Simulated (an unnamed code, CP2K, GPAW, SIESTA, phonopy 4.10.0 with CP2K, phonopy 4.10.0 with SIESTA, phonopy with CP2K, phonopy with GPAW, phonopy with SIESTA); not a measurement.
# WS2 (P-6m2): zone-centre modes from displaced atoms, part 2 of 2

Is this structure of WS2 (P-6m2) stable at the zone centre, and do the programs agree?

unnamed code; DFT LDA, scalar-relativistic, plane waves, PAW (first level; the others are named where they enter).

So far, highest optical zone-centre mode (no LO-TO term) (cm⁻¹): step 5 (reference phonons by linear response, LDA) 443; step 8 (force constants by phonopy, GPAW LDA) 442; step 12 (force constants by phonopy, SIESTA LDA DZP) 444.

### Step 14. Relaxing the atoms, SIESTA LDA TZP

The cell is kept, and the atoms are brought to rest at this level, so that the force constants belong to its own geometry. Strictly confined atomic orbitals (TZP) keep the basis small; forces then carry an error of the basis and a ripple from the real-space grid.

This step: DFT LDA, numerical atomic orbitals (TZP), PseudoDojo norm-conserving pseudopotentials converted to PSML (SIESTA 5.4.2).

Contents of relax.py:

```python
import os
import numpy as np
from ase.io import read, write
from ase.units import Rydberg
from ase.calculators.siesta import Siesta
from ase.calculators.siesta.parameters import Species
from ase.constraints import FixSymmetry
from ase.optimize import BFGS

def calculator(label):
    return Siesta(label='siesta', directory=label, command='mpirun -n 2 siesta < PREFIX.fdf > PREFIX.out', xc='PW92', basis_set='TZP',
                  energy_shift=0.02 * Rydberg, mesh_cutoff=300 * Rydberg, spin='non-polarized', pseudo_path=os.path.abspath('pseudo'), symlink_pseudos=True,
                  species=[Species(symbol=e, basis_set='TZP', pseudopotential=e + '.psml') for e in ['W', 'S']],
                  fdf_arguments={'kgrid.MonkhorstPack': ['9 0 0 0.0', '0 9 0 0.0', '0 0 1 0.0'], 'SCF.DM.Tolerance': 1e-6, 'MaxSCFIterations': 200, 'SCF.MustConverge': True,
                                 'ElectronicTemperature': '0.01 eV', 'SCF.Mixer.Weight': 0.2, 'SCF.Mixer.History': 8, 'Diag.ParallelOverK': True})

atoms = read('POSCAR')
atoms.set_constraint(FixSymmetry(atoms, symprec=1e-3))
atoms.calc = calculator('relax')
opt = BFGS(atoms, trajectory='relax.traj')
if not opt.run(fmax=0.002, steps=80):
    raise RuntimeError('relaxation not converged')
print('cell', atoms.cell.cellpar().round(4), 'volume per atom', round(atoms.get_volume() / len(atoms), 4))
```

Contents of POSCAR:

```
W  S 
 1.0000000000000000
     3.1253123719531559    0.0000000000288669    0.0000000000000000
    -1.5626561860015773    2.7065999088588000    0.0000000000000000
     0.0000000000000000    0.0000000000000000   30.0000000000000000
 W   S  
   1   2
Direct
  0.3333333333333333  0.6666666666666666  0.3333333333333333
  0.6666666666666666  0.3333333333333333  0.3853525477994080
  0.6666666666666666  0.3333333333333333  0.2813141188672585
```

On the command line:

```bash
> python relax.py
```

No atom moved by 0.005 Å in the relaxation.

The free energy falls by 0.0 meV an atom, and the optimiser's largest gradient ends at 1.9e-4 eV/Å.

### Step 15. Displaced cells, SIESTA LDA TZP

Contents of forces.py:

```python
import os
import numpy as np
from ase.io import read, write
from ase.units import Rydberg
from ase.calculators.siesta import Siesta
from ase.calculators.siesta.parameters import Species
from glob import glob

def calculator(label):
    return Siesta(label='siesta', directory=label, command='mpirun -n 2 siesta < PREFIX.fdf > PREFIX.out', xc='PW92', basis_set='TZP',
                  energy_shift=0.02 * Rydberg, mesh_cutoff=300 * Rydberg, spin='non-polarized', pseudo_path=os.path.abspath('pseudo'), symlink_pseudos=True,
                  species=[Species(symbol=e, basis_set='TZP', pseudopotential=e + '.psml') for e in ['W', 'S']],
                  fdf_arguments={'kgrid.MonkhorstPack': ['9 0 0 0.0', '0 9 0 0.0', '0 0 1 0.0'], 'SCF.DM.Tolerance': 1e-6, 'MaxSCFIterations': 200, 'SCF.MustConverge': True,
                                 'ElectronicTemperature': '0.01 eV', 'SCF.Mixer.Weight': 0.2, 'SCF.Mixer.History': 8, 'Diag.ParallelOverK': True})

forces = []
for name in sorted(glob('POSCAR-*')):
    atoms = read(name, format='vasp')
    atoms.calc = calculator(name.replace('POSCAR', 'disp'))
    forces.append(atoms.get_forces())
    print(name, 'energy', round(atoms.get_potential_energy(), 6), 'eV  largest force', round(float(abs(forces[-1]).max()), 5), 'eV/A', flush=True)
np.save('forces.npy', np.array(forces))
```

Contents of POSCAR:

```
W  S 
 1.0000000000000000
     3.1253123808536141    0.0000000000000000    0.0000000000000000
    -1.5626561904268070    2.7065999165812560    0.0000000000000000
     0.0000000000000000    0.0000000000000000   30.0000000000000000
 W   S  
   1   2
Direct
  0.3333333333333332  0.6666666666666666  0.3333333333333333
  0.6666666666666666  0.3333333333333333  0.3854120833333333
  0.6666666666666666  0.3333333333333333  0.2812545833333333
```

Contents of displace.py:

```python
import phonopy
from phonopy.interface.calculator import read_crystal_structure, write_supercells_with_displacements

cell, info = read_crystal_structure('POSCAR', interface_mode='vasp')
ph = phonopy.Phonopy(cell, supercell_matrix=[1, 1, 1], primitive_matrix='P')
ph.generate_displacements(distance=0.03)
write_supercells_with_displacements('vasp', ph.supercell, ph.supercells_with_displacements)
ph.save('phonopy_disp.yaml')
print(len(ph.supercells_with_displacements), 'displaced supercells of', len(ph.supercell), 'atoms')
```

On the command line:

```bash
> python displace.py
> python forces.py
```

The largest force components lie between 0.56 and 1.0 eV/Å.

### Step 16. From forces to phonons, SIESTA LDA TZP

Contents of phonons.py:

```python
import numpy as np
import phonopy

ph = phonopy.load('phonopy_disp.yaml', produce_fc=False, is_nac=False)
f = np.load('forces.npy')
ph.forces = f - f.mean(axis=1, keepdims=True)
ph.produce_force_constants()
ph.symmetrize_force_constants()
ph.run_qpoints([[0, 0, 0]])
print('THz', np.round(ph.qpoints.frequencies[0], 3))
ph.set_irreps([0, 0, 0], degeneracy_tolerance=0.05)
ph.show_irreps()
```

On the command line:

```bash
> python phonons.py
```

Numbers from this step:

```
highest optical zone-centre mode (no LO-TO term) : 443.4 cm⁻¹
lowest optical zone-centre mode                  : 306.0 cm⁻¹
```

No LO-TO term; unit eigenvectors of the mass-weighted matrix. The modes at Γ (shares of kinetic energy by element, %):

```tsv
mode	frequency (cm⁻¹)	W %	S %
1	0.0	74	26
2	0.0	74	26
3	0.0	74	26
4	306.0	0	100
5	306.0	0	100
6	365.5	26	74
7	365.5	26	74
8	428.9	0	100
9	443.4	26	74
```

The highest optical mode goes from 442.8 cm⁻¹ in the first level to 443.4 cm⁻¹ in the same cell.

### Step 17. Side by side: unnamed-code LDA and SIESTA LDA TZP

The SIESTA run has an energy shift of 0.02 Ry.

Numbers from this step:

| Property | Result |
| --- | --- |
| root-mean-square difference | 5.65 cm⁻¹ |
| largest difference | 7.66 cm⁻¹ |

Mode numbers are those of the first run; the acoustic modes at Γ are left out. Frequencies side by side, by row:

```tsv
q (reciprocal lattice)	mode	unnamed-code LDA (cm⁻¹)	SIESTA LDA TZP (cm⁻¹)
0 0 0	4	299.4	306
0 0 0	5	299.4	306
0 0 0	6	360.7	365.5
0 0 0	7	360.7	365.5
0 0 0	8	421.2	428.9
0 0 0	9	442.8	443.4
```

The largest difference on the solved modes is 7.7 cm⁻¹, 1.7 % of the first level's highest frequency, between 421 and 429 cm⁻¹ as paired by rank.

### Step 18. Atoms to rest in the given cell, CP2K GFN1-xTB

The cell is kept, and the atoms are brought to rest at this level, so that the force constants belong to its own geometry. Extended tight binding keeps a minimal basis and fitted matrix elements, to save cost against DFT; its parameters were fitted to molecules.

This step: GFN1-xTB tight binding, periodic (CP2K 2026.2).

Contents of relax.py:

```python
import os
import numpy as np
from ase.io import read, write
from ase.calculators.cp2k import CP2K
from ase.constraints import FixSymmetry
from ase.optimize import BFGS

INP = '''&FORCE_EVAL
 &DFT
  &QS
   METHOD xTB
   EPS_DEFAULT 1E-12
   &XTB
    GFN_TYPE 1
    DO_EWALD T
    CHECK_ATOMIC_CHARGES F
   &END
  &END
  &POISSON
   &EWALD
    EWALD_TYPE SPME
    ALPHA 1.0
    GMAX 75
   &END
  &END
  &KPOINTS
   SCHEME MONKHORST-PACK 9 9 1
   GAMMA_CENTERED T
  &END
  &SCF
   EPS_SCF 1E-6
   SCF_GUESS ATOMIC
   ADDED_MOS 8
   &DIAGONALIZATION
   &END
   &MIXING
    METHOD BROYDEN_MIXING
    ALPHA 0.2
    NBUFFER 10
   &END
   &SMEAR
    METHOD FERMI_DIRAC
    ELECTRONIC_TEMPERATURE 300
   &END
  &END
 &END
&END'''

def calculator(label):
    return CP2K(command='mpirun -n 2 cp2k.psmp -s', label=label, xc=None, basis_set=None, basis_set_file=None, potential_file=None,
                pseudo_potential=None, cutoff=None, max_scf=200, poisson_solver=None, stress_tensor=False, print_level='MEDIUM', inp=INP)

atoms = read('POSCAR')
atoms.set_constraint(FixSymmetry(atoms, symprec=1e-3))
atoms.calc = calculator('relax')
opt = BFGS(atoms, trajectory='relax.traj')
if not opt.run(fmax=0.002, steps=80):
    raise RuntimeError('relaxation not converged')
print('cell', atoms.cell.cellpar().round(4), 'volume per atom', round(atoms.get_volume() / len(atoms), 4))
```

Contents of POSCAR:

```
W  S 
 1.0000000000000000
     3.1253123719531559    0.0000000000288669    0.0000000000000000
    -1.5626561860015773    2.7065999088588000    0.0000000000000000
     0.0000000000000000    0.0000000000000000   30.0000000000000000
 W   S  
   1   2
Direct
  0.3333333333333333  0.6666666666666666  0.3333333333333333
  0.6666666666666666  0.3333333333333333  0.3853525477994080
  0.6666666666666666  0.3333333333333333  0.2813141188672585
```

On the command line:

```bash
> python relax.py
```

Hardware: 2 MPI ranks.

Step by step:

```tsv
step	energy less that of the first step (eV)	largest force (eV/Å)
1	0.0000	0.4043
2	-0.0040	0.2864
3	-0.0083	0.0086
4	-0.0082	0.0012
```

The atoms that moved most (Å):

```tsv
atom	dx	dy	dz	length
S3	0.000	0.000	-0.020	0.020
S2	0.000	0.000	0.020	0.020
```

Final coordinates:

```xyz
3
Lattice="3.1253 0.0000 0.0000 -1.5627 2.7066 0.0000 0.0000 0.0000 30.0000" Properties=species:S:1:pos:R:3
W     0.0000    1.8044   10.0000
S     1.5627    0.9022   11.5808
S     1.5627    0.9022    8.4192
```

The free energy falls by 2.7 meV an atom, and the optimiser's largest gradient ends at 0.001 eV/Å.

### Step 19. Displaced cells, CP2K GFN1-xTB

Contents of forces.py:

```python
import os
import numpy as np
from ase.io import read, write
from ase.calculators.cp2k import CP2K
from glob import glob

INP = '''&FORCE_EVAL
 &DFT
  &QS
   METHOD xTB
   EPS_DEFAULT 1E-12
   &XTB
    GFN_TYPE 1
    DO_EWALD T
    CHECK_ATOMIC_CHARGES F
   &END
  &END
  &POISSON
   &EWALD
    EWALD_TYPE SPME
    ALPHA 1.0
    GMAX 75
   &END
  &END
  &KPOINTS
   SCHEME MONKHORST-PACK 9 9 1
   GAMMA_CENTERED T
  &END
  &SCF
   EPS_SCF 1E-6
   SCF_GUESS ATOMIC
   ADDED_MOS 8
   &DIAGONALIZATION
   &END
   &MIXING
    METHOD BROYDEN_MIXING
    ALPHA 0.2
    NBUFFER 10
   &END
   &SMEAR
    METHOD FERMI_DIRAC
    ELECTRONIC_TEMPERATURE 300
   &END
  &END
 &END
&END'''

def calculator(label):
    return CP2K(command='mpirun -n 2 cp2k.psmp -s', label=label, xc=None, basis_set=None, basis_set_file=None, potential_file=None,
                pseudo_potential=None, cutoff=None, max_scf=200, poisson_solver=None, stress_tensor=False, print_level='MEDIUM', inp=INP)

forces = []
for name in sorted(glob('POSCAR-*')):
    atoms = read(name, format='vasp')
    atoms.calc = calculator(name.replace('POSCAR', 'disp'))
    forces.append(atoms.get_forces())
    print(name, 'energy', round(atoms.get_potential_energy(), 6), 'eV  largest force', round(float(abs(forces[-1]).max()), 5), 'eV/A', flush=True)
    atoms.calc.close()
np.save('forces.npy', np.array(forces))
```

Contents of POSCAR:

```
W  S 
 1.0000000000000000
     3.1253123808536141    0.0000000000000000    0.0000000000000000
    -1.5626561904268070    2.7065999165812560    0.0000000000000000
     0.0000000000000000    0.0000000000000000   30.0000000000000000
 W   S  
   1   2
Direct
  0.3333333333333332  0.6666666666666666  0.3333333333333333
  0.6666666666666666  0.3333333333333333  0.3860275333333333
  0.6666666666666666  0.3333333333333333  0.2806391333333333
```

displace.py is that of step 15.

On the command line:

```bash
> python displace.py
> python forces.py
```

Hardware: 2 MPI ranks.

The largest force components lie between 0.55 and 1.1 eV/Å.

### Step 20. Force constants by phonopy, CP2K GFN1-xTB

phonons.py is that of step 16.

On the command line:

```bash
> python phonons.py
```

Worked out from the results:

```
highest optical zone-centre mode (no LO-TO term) : 468.1 cm⁻¹
lowest optical zone-centre mode                  : 315.6 cm⁻¹
```

No LO-TO term; unit eigenvectors of the mass-weighted matrix. Modes at Γ, with each element's share of the kinetic energy:

```tsv
mode	frequency (cm⁻¹)	W %	S %
1	0.0	74	26
2	0.0	74	26
3	0.0	74	26
4	315.6	0	100
5	315.6	0	100
6	376.3	26	74
7	376.3	26	74
8	403.9	0	100
9	468.2	26	74
```

The highest optical mode goes from 443 cm⁻¹ in the first level to 468 cm⁻¹ in the same cell, which was relaxed with LDA and not with GFN1-xTB.

### Step 21. Side by side: unnamed-code LDA and CP2K GFN1-xTB

Numbers from this step:

```yaml
root_mean_square_difference: 18.06 cm⁻¹
largest_difference: 25.38 cm⁻¹
```

Mode numbers are those of the first run; the acoustic modes at Γ are left out. Frequencies side by side, by row:

```tsv
q (reciprocal lattice)	mode	unnamed-code LDA (cm⁻¹)	CP2K GFN1-xTB (cm⁻¹)
0 0 0	4	299.4	315.6
0 0 0	5	299.4	315.6
0 0 0	6	360.7	376.3
0 0 0	7	360.7	376.3
0 0 0	8	421.2	403.9
0 0 0	9	442.8	468.1
```

The largest difference on the solved modes is 25.4 cm⁻¹, 5.7 % of the first level's highest frequency, between 443 and 468 cm⁻¹ as paired by rank.

### Step 22. The ladder

Results are set side by side.

Optical modes at the zone centre, no LO-TO term. Levels:

```tsv
level	volume (Å³/atom)	highest (cm⁻¹)	median (cm⁻¹)	lowest optical (cm⁻¹)	imaginary modes	CPU time (s)
unnamed-code LDA	84.59	442.8	360.7	299.4	0	146
GPAW LDA 600	84.59	442	360.4	298.9	0	-
SIESTA LDA DZP	84.59	444.1	360.1	296.8	0	-
SIESTA LDA TZP	84.59	443.4	365.5	306	0	-
CP2K GFN1-xTB	84.59	468.1	376.3	315.6	0	-
```

The highest mode spans 442.0 to 468.1 cm⁻¹ over the rows.

### Step 23. Results

- space group after relaxation: P-6m2
- area per atom: 2.82 Å²
- gap on the k-mesh: 1.99 eV
- highest and lowest optical mode, unnamed-code LDA: 443 and 299 cm⁻¹
- highest and lowest optical mode, GPAW LDA 600: 442 and 299 cm⁻¹
- highest and lowest optical mode, SIESTA LDA DZP: 444 and 297 cm⁻¹
- highest and lowest optical mode, SIESTA LDA TZP: 443 and 306 cm⁻¹
- highest and lowest optical mode, CP2K GFN1-xTB: 468 and 316 cm⁻¹
- highest optical zone-centre mode (no LO-TO term) (first level): 442.8 cm⁻¹

With unnamed-code LDA the optical modes of WS2 at the zone centre run from 299 to 443 cm⁻¹, so it is stable at Γ. In the first level's cell, GPAW LDA 600 misses unnamed-code LDA by 0.11 %, and CP2K GFN1-xTB, the farthest, misses it by 4.1 % of its highest frequency (root mean square). Of the further levels GPAW LDA 600 and SIESTA LDA DZP stand closest, 0.37 % apart by the same measure. Where modes are paired by rank, a crossing of modes can hide larger changes than these shares show. No row of the table has an imaginary mode at the zone centre; other wavevectors were not solved. Fitted and semiempirical models are trusted only near the systems that they were fitted to. These are harmonic frequencies at zero temperature: anharmonic shifts and linewidths and thermal expansion are left out. Spin-orbit coupling is left out, which can matter for the heavy elements here. The sheet is repeated along c with vacuum between and no cut of the Coulomb interaction. The sheet was typed on a prototype.

[Host names and launcher messages were left out of these logs when they were recorded.]

[Logs are printed without paths, hosts, clocks, repeated set-up lines and the standing remarks that a program may print on its own settings, such as how far it seeks lower states.]

[Hosts, paths, dates, database ids (printed as entryN), source tags and the programs' standing remarks are cut or masked in the printed files.]
